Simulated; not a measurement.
# Ti2NF2 monolayer: phonon inputs changed, part 2 of 2

Aim: a phonon run on Ti2NF2 monolayer at the usual settings, then tests of other inputs against it.

DFT PBEsol, scalar-relativistic, plane waves, PAW.

So far, highest frequency on the path or at a solved wavevector (cm⁻¹): step 3 (the dispersion) 697.

## Step 5: Test: a typed displacement of 0.08 Å

The change under test: a typed displacement of 0.08 Å. A short step drowns in force noise and a long one picks up anharmonic terms. Against the base run the input also has finite displacements, to which this key belongs, in place of linear response, in the unit cell and a 18×18×1 k mesh.

input.yaml reads:

```yaml
crystal:
  lattice:
    - [3.0153097645, 0.0, 0.0]
    - [-1.5076548823, 2.6113348563, 0.0]
    - [0.0, 0.0, 33.2]
  atoms:
    - { symbol: "N", position: [0.0, 0.0, 0.3012048193] }
    - { symbol: Ti, position: [0.3333333333, 0.6666666667, 0.3332737916] }
    - { symbol: Ti, position: [0.6666666667, 0.3333333333, 0.269135847] }
    - { symbol: F, position: [0.6666666667, 0.3333333333, 0.370520269] }
    - { symbol: F, position: [0.3333333333, 0.6666666667, 0.2318893696] }
  periodic: [true, true, false]
kpoints:
  mp_grid: { grid: [18, 18, 1] }
hamiltonian:
  xc: pbesol
scf:
  occupations: { method: methfessel_paxton, width: 0.15 }
output:
  eigenvalues: true
phonons:
  method: fd
  supercell: [1, 1, 1]
  amplitude: 0.08
```

On the command line:

```console
dft run input.yaml --threads 8 --pin off --max-ram 14336MiB --backend cpu --events-out ev --progress --plain --runs-dir out
```

Numbers of over 12 decimals in the logs are rounded to 6 here.

The program printed:

```text
Engine: dft, aarch64-unknown-linux-gnu
Pseudopotentials: kind: paw
Pseudopotential: N, paw, valence charge 5, recommended cutoff 420 eV (normal), N.paw
Pseudopotential: Ti, paw, valence charge 12, recommended cutoff 420 eV (normal), Ti.paw
Pseudopotential: F, paw, valence charge 7, recommended cutoff 420 eV (normal), F.paw
Functional definition: PBEsol
  exchange = pbesol_x
  correlation = pbesol_c
Crystal: 5 atoms, lattice volume = 261.416 Å³
Basis set: ecut = 420 eV, 5007 PW (Γ), exchange–correlation on 48×48×450 points (8 copies of the dense FFT grid, shifted against one another)
Bands: 27, of which v1, the nominal top of the filled ones, is band 22 counted from 1 (21 counted from 0)
Symmetry: 12 space group operations
k-points: 37 of 324
Non-local potential: N, projectors of the file, l = 0: 2, l = 1: 2, l = 2: 1
Non-local potential: Ti, projectors of the file, l = 0: 3, l = 1: 2, l = 2: 3, l = 3: 1
Non-local potential: F, projectors of the file, l = 0: 2, l = 1: 2, l = 2: 1
PAW form: soft (Blöchl's): semilocal exchange-correlation on the pseudo side does not see the compensation charge
PAW frozen core: N, regenerated for the run's functional, and the local potential with it (the file was generated under x = pbe(κ = 0.804, μ = 0.219515), c = pbe(β = 0.066725))
PAW frozen core: Ti, regenerated for the run's functional, and the local potential with it (the file was generated under x = pbe(κ = 0.804, μ = 0.219515), c = pbe(β = 0.066725))
PAW frozen core: F, regenerated for the run's functional, and the local potential with it (the file was generated under x = pbe(κ = 0.804, μ = 0.219515), c = pbe(β = 0.066725))
PAW one-centre angular grid: N, 110 points (default); XC on 64 Gauss nodes
PAW one-centre angular grid: Ti, 590 points (default); XC on 64 Gauss nodes
PAW one-centre angular grid: F, 110 points (default); XC on 64 Gauss nodes
Initial density: superposition of atomic densities (neutral atoms: chi_scale 0, normalization atom), corrected by the library's trained network
Initial wavefunctions: pseudopotential atomic-orbital guess
Functional: x = pbesol(κ = 0.804, μ = 0.123457), c = pbesol(β = 0.046)
SCF iter   1: F=—  HF=-6934.511719 eV  |F-HF|=—  |Δ(HF+E_count)|=         —  Δρ=5.58e-3  dr2=5.42e-2  ethr=1.77e-3  ⟨swp⟩=10.7  Hψ=6912  notcnv=0
preconditioner: auto → LDOS  [metal: Δε(μ)=0.020 eV  Ē_g=11.169 eV  σ=0.150 eV  W_gap=0.11  n_scr=20 (ndim 8)  ℏωp=11.9 eV  f_vac=0.786  D(μ)=2.13/eV (n_scr^D=12)  β→1.0]
SCF iter   2: F=—  HF=-6934.511935 eV  |F-HF|=—  |Δ(HF+E_count)|=   2.16e-4  S|Δr|=    0.00e0  Δρ=4.87e-3  dr2=3.37e-2  ethr=1.26e-4  ⟨swp⟩=3.0  Hψ=2832  notcnv=0  defer=21
SCF iter   3: F=—  HF=-6934.500841 eV  |F-HF|=—  |Δ(HF+E_count)|=   1.11e-2  S|Δr|=    0.00e0  Δρ=4.15e-4  dr2=3.47e-4  ethr=7.83e-5  ⟨swp⟩=3.4  Hψ=2385  notcnv=0  defer=21
SCF iter   4: F=—  HF=-6934.501019 eV  |F-HF|=—  |Δ(HF+E_count)|=   1.78e-4  S|Δr|=    0.00e0  Δρ=1.41e-4  dr2=4.28e-5  ethr=8.06e-7  ⟨swp⟩=3.6  Hψ=2299  notcnv=0  defer=21
SCF iter   5: F=—  HF=-6934.501036 eV  |F-HF|=—  |Δ(HF+E_count)|=   1.68e-5  S|Δr|=    0.00e0  Δρ=3.22e-5  dr2=1.58e-6  ethr=9.96e-8  ⟨swp⟩=3.2  Hψ=2035  notcnv=0  defer=21
SCF iter   6: F=—  HF=-6934.501025 eV  |F-HF|=—  |Δ(HF+E_count)|=   1.08e-5  S|Δr|=    0.00e0  Δρ=1.26e-5  dr2=3.44e-7  ethr=3.68e-9  ⟨swp⟩=3.6  Hψ=2348  notcnv=0  defer=21
SCF iter   7: F=—  HF=-6934.501026 eV  |F-HF|=—  |Δ(HF+E_count)|=   3.60e-7  S|Δr|=    0.00e0  Δρ=2.72e-6  dr2=8.78e-9  ethr=8.00e-10  ⟨swp⟩=3.0  Hψ=1788  notcnv=0  defer=21
SCF iter   8: F=—  HF=-6934.501026 eV  |F-HF|=—  |Δ(HF+E_count)|=   1.93e-7  S|Δr|=    0.00e0  Δρ=7.68e-7  dr2=1.32e-9  ethr=2.33e-12  ⟨swp⟩=15.7  Hψ=7065  notcnv=0
SCF iter   9: F=-6934.501026 eV  HF=-6934.501026 eV  |F-HF|=7.96e-10  |Δ(HF+E_count)|=   2.12e-8  S|Δr|=    0.00e0  Δρ=1.72e-7  dr2=5.19e-11  ethr=2.33e-12  ⟨swp⟩=6.3  Hψ=4326  notcnv=0
SCF 1 converged in 9 iterations: F = -6934.501026 eV  dr2 = 5.19e-11
[...]
Symmetry: 2 space group operations
k-points: 91 of 324 (time reversal used)
[...]
SCF 2 converged in 9 iterations: F = -6934.431483 eV  dr2 = 1.46e-11
Symmetry: 6 space group operations
k-points: 37 of 324 (time reversal used)
[...]
SCF 3 converged in 9 iterations: F = -6934.449426 eV  dr2 = 4.96e-11
[...]
SCF 4 converged in 8 iterations: F = -6934.449426 eV  dr2 = 2.87e-11
[...]
SCF 5 converged in 9 iterations: F = -6934.477029 eV  dr2 = 4.87e-11
[...]
eigensolver tolerance schedule calibrated: the retry pair's looser diagonalisation under-reported the residual by θ = 0.40 (0.12/decade); ethr = c·dr2/N_el runs at the constant in force after the calibration composes with the one it found (an armed cap, an earlier calibration), c = 6.6e-2
[...]
SCF 6 converged in 8 iterations: F = -6934.481980 eV  dr2 = 4.63e-11
[...]
SCF 7 converged in 9 iterations: F = -6934.449528 eV  dr2 = 2.89e-11
[...]
SCF 8 converged in 8 iterations: F = -6934.445058 eV  dr2 = 4.91e-11
the harmonic batch is solved at displacements of 0.02 Å and a dr2 threshold of 1.0e-9 eV too, to whose constants those of the typed 0.08 Å and 1.0e-9 eV are held (scf.occupations.method, Limitations)
[...]
SCF 9 converged in 9 iterations: F = -6934.501026 eV  dr2 = 5.19e-11
[...]
```

It took 60 s on 8 threads of Arm Neoverse V2, shared host; peak memory 1.1 GiB.

The run was cut off at the time limit after its SCF cycle had converged; no result of it is taken.

The program's message: “Warning: RAYON_”

## Step 6: Test: Fermi-Dirac smearing 0.25 eV

The change under test: Fermi-Dirac smearing 0.25 eV. Smearing changes how the states near the Fermi level or the gap screen a displacement. Against the base run the input also has a 2×2×1 q mesh and a 18×18×1 k mesh.

input.yaml, the sections that differ from step 5:

```yaml
scf:
  occupations: { method: fermi_dirac, width: 0.25 }
phonons:
  method: dfpt
  qmesh: [2, 2, 1]
  temperatures: { t_max: 1000, t_step: 50 }
  qpath:
    path:
      - [0.0, 0.0, 0.0]
      - [0.5, 0.0, 0.0]
      - [0.33333333, 0.33333333, 0.0]
      - [0.0, 0.0, 0.0]
    npoints: 10
# crystal, kpoints, hamiltonian, output: as in step 5
```

The program printed:

```text
Warning: crystal.symmetry: narrowed to the stabiliser of the run's FFT grids — unitary ops 12 → 6. A phonons.method: dfpt run fills in the rows of the dynamical matrix that it does not solve by its symmetry operations, which is exact only for operations that map its FFT grids onto themselves: filled in by any other, the frequencies could depend on the order in which like atoms are typed, or, by more than the grids' own error, on where the crystal sits among the grids' points. Excluded: 6 operations. The run can therefore solve more perturbations, solve them on more k-points, or both, and cost more. [rest of the remark cut]
band count auto-derived: 30 (N_el = 43.0; filled up to band 22; 27 by the electrons, moments and atoms)
Engine: dft, aarch64-unknown-linux-gnu
Pseudopotentials: kind: paw
Pseudopotential: N, paw, valence charge 5, recommended cutoff 420 eV (normal), N.paw
Pseudopotential: Ti, paw, valence charge 12, recommended cutoff 420 eV (normal), Ti.paw
Pseudopotential: F, paw, valence charge 7, recommended cutoff 420 eV (normal), F.paw
Functional definition: PBEsol
  exchange = pbesol_x
  correlation = pbesol_c
Crystal: 5 atoms, lattice volume = 261.416 Å³
Basis set: ecut = 420 eV, 5007 PW (Γ), exchange–correlation on 48×48×450 points (8 copies of the dense FFT grid, shifted against one another)
Bands: 30, of which v1, the nominal top of the filled ones, is band 22 counted from 1 (21 counted from 0)
Symmetry: 12 space group operations
k-points: 37 of 324 (irreducible under 6 space group operations, time reversal used)
Non-local potential: N, projectors of the file, l = 0: 2, l = 1: 2, l = 2: 1
Non-local potential: Ti, projectors of the file, l = 0: 3, l = 1: 2, l = 2: 3, l = 3: 1
Non-local potential: F, projectors of the file, l = 0: 2, l = 1: 2, l = 2: 1
PAW form: soft (Blöchl's): semilocal exchange-correlation on the pseudo side does not see the compensation charge
PAW frozen core: N, regenerated for the run's functional, and the local potential with it (the file was generated under x = pbe(κ = 0.804, μ = 0.219515), c = pbe(β = 0.066725))
PAW frozen core: Ti, regenerated for the run's functional, and the local potential with it (the file was generated under x = pbe(κ = 0.804, μ = 0.219515), c = pbe(β = 0.066725))
PAW frozen core: F, regenerated for the run's functional, and the local potential with it (the file was generated under x = pbe(κ = 0.804, μ = 0.219515), c = pbe(β = 0.066725))
PAW one-centre angular grid: N, 110 points (default); XC on 64 Gauss nodes
PAW one-centre angular grid: Ti, 590 points (default); XC on 64 Gauss nodes
PAW one-centre angular grid: F, 110 points (default); XC on 64 Gauss nodes
Initial density: superposition of atomic densities (neutral atoms: chi_scale 0, normalization atom), corrected by the library's trained network
Initial wavefunctions: pseudopotential atomic-orbital guess
Functional: x = pbesol(κ = 0.804, μ = 0.123457), c = pbesol(β = 0.046)
SCF iter   1: F=—  HF=-6934.681244 eV  |F-HF|=—  |Δ(HF+E_count)|=         —  Δρ=5.53e-3  dr2=5.30e-2  ethr=1.77e-3  ⟨swp⟩=10.0  Hψ=7553  notcnv=0
preconditioner: auto → LDOS  [metal: Δε(μ)=0.067 eV  Ē_g=11.916 eV  σ=0.250 eV  W_gap=0.07  n_scr=20 (ndim 8)  ℏωp=11.9 eV  f_vac=0.786  D(μ)=1.63/eV (n_scr^D=10)  β→1.0]
SCF iter   2: F=—  HF=-6934.685808 eV  |F-HF|=—  |Δ(HF+E_count)|=   4.56e-3  Δρ=5.58e-3  dr2=4.72e-2  ethr=1.23e-4  ⟨swp⟩=3.6  Hψ=3266  notcnv=0
SCF iter   3: F=—  HF=-6934.671170 eV  |F-HF|=—  |Δ(HF+E_count)|=   1.46e-2  Δρ=4.93e-4  dr2=5.05e-4  ethr=1.10e-4  ⟨swp⟩=2.7  Hψ=1816  notcnv=0
SCF iter   4: F=—  HF=-6934.671298 eV  |F-HF|=—  |Δ(HF+E_count)|=   1.28e-4  Δρ=1.96e-4  dr2=8.14e-5  ethr=1.17e-6  ⟨swp⟩=3.8  Hψ=2919  notcnv=0
SCF iter   5: F=—  HF=-6934.671320 eV  |F-HF|=—  |Δ(HF+E_count)|=   2.27e-5  Δρ=5.47e-5  dr2=3.92e-6  ethr=1.89e-7  ⟨swp⟩=3.7  Hψ=2630  notcnv=0
SCF iter   6: F=—  HF=-6934.671320 eV  |F-HF|=—  |Δ(HF+E_count)|=   7.86e-7  Δρ=1.44e-5  dr2=4.12e-7  ethr=9.11e-9  ⟨swp⟩=3.9  Hψ=2992  notcnv=0
SCF iter   7: F=—  HF=-6934.671320 eV  |F-HF|=—  |Δ(HF+E_count)|=   5.65e-7  Δρ=2.53e-6  dr2=9.67e-9  ethr=9.59e-10  ⟨swp⟩=3.9  Hψ=2601  notcnv=0
SCF iter   8: F=—  HF=-6934.671320 eV  |F-HF|=—  |Δ(HF+E_count)|=   1.45e-7  Δρ=7.27e-7  dr2=1.03e-9  ethr=2.25e-11  ⟨swp⟩=4.2  Hψ=2999  notcnv=0
SCF iter   9: F=—  HF=-6934.671320 eV  |F-HF|=—  |Δ(HF+E_count)|=  5.67e-10  Δρ=1.52e-7  dr2=3.09e-11  ethr=2.39e-12  ⟨swp⟩=4.1  Hψ=3004  notcnv=0
SCF iter  10: F=-6934.671320 eV  HF=-6934.671320 eV  |F-HF|=2.05e-10  |Δ(HF+E_count)|=   2.17e-9  Δρ=2.15e-8  dr2=6.16e-13  ethr=1.00e-12  ⟨swp⟩=15.3  Hψ=8448  notcnv=0
SCF 1 converged in 10 iterations: F = -6934.671320 eV  dr2 = 6.16e-13
[...]
phonons: the bands overlap, so this run is a metal and interpolates without the dipole-dipole term. If the crystal is really an insulator or semiconductor, its LO-TO splitting is missing
NSCF: frozen V_eff on 37 k-points
NSCF: frozen V_eff on 91 k-points
DFPT response loops at q = (0, 0, 0) (fractional): preconditioner auto → none (partly filled bands, converged f_vac=0.786); β = 0.50; Broyden in place of MSR1
```

Elapsed: 63 s, on 8 threads; peak memory 2 GiB.

The run was cut off at the time limit after its SCF cycle had converged; no result of it is taken.

The program's message: “Warning: render”

## Step 7: What came out

* highest optical mode at the zone centre (no LO-TO term), base: 695 cm⁻¹
* lowest optical zone-centre mode, base: 202 cm⁻¹

With fixed occupations the run was refused at the start: fixed occupations on a metal. With a typed displacement of 0.08 Å the run was stopped at its time limit after 60 s, which says nothing on the setting. With Fermi-Dirac smearing 0.25 eV the run was stopped at its time limit after 63 s, which says nothing on the setting. With no gap, or one that is small against the smearing, the frequencies hang on the k mesh and the smearing, most of all near Kohn anomalies. The phonon runs are without spin polarisation, although the cell has an odd electron count. In a sheet or slab the interpolated bending branch near Γ is rough, since the rotational sum rule isn't imposed. The starting cell was built on a prototype and not taken from a measurement. These are harmonic frequencies at zero temperature: anharmonic shifts, linewidths and thermal expansion are left out.

[Logs are printed without paths, hosts, clocks, repeated set-up lines and the standing remarks that a program may print on its own settings, such as how far it seeks lower states.]

[Hosts, paths, dates, database ids (printed as entryN), source tags and the programs' standing remarks are cut or masked in the printed files.]
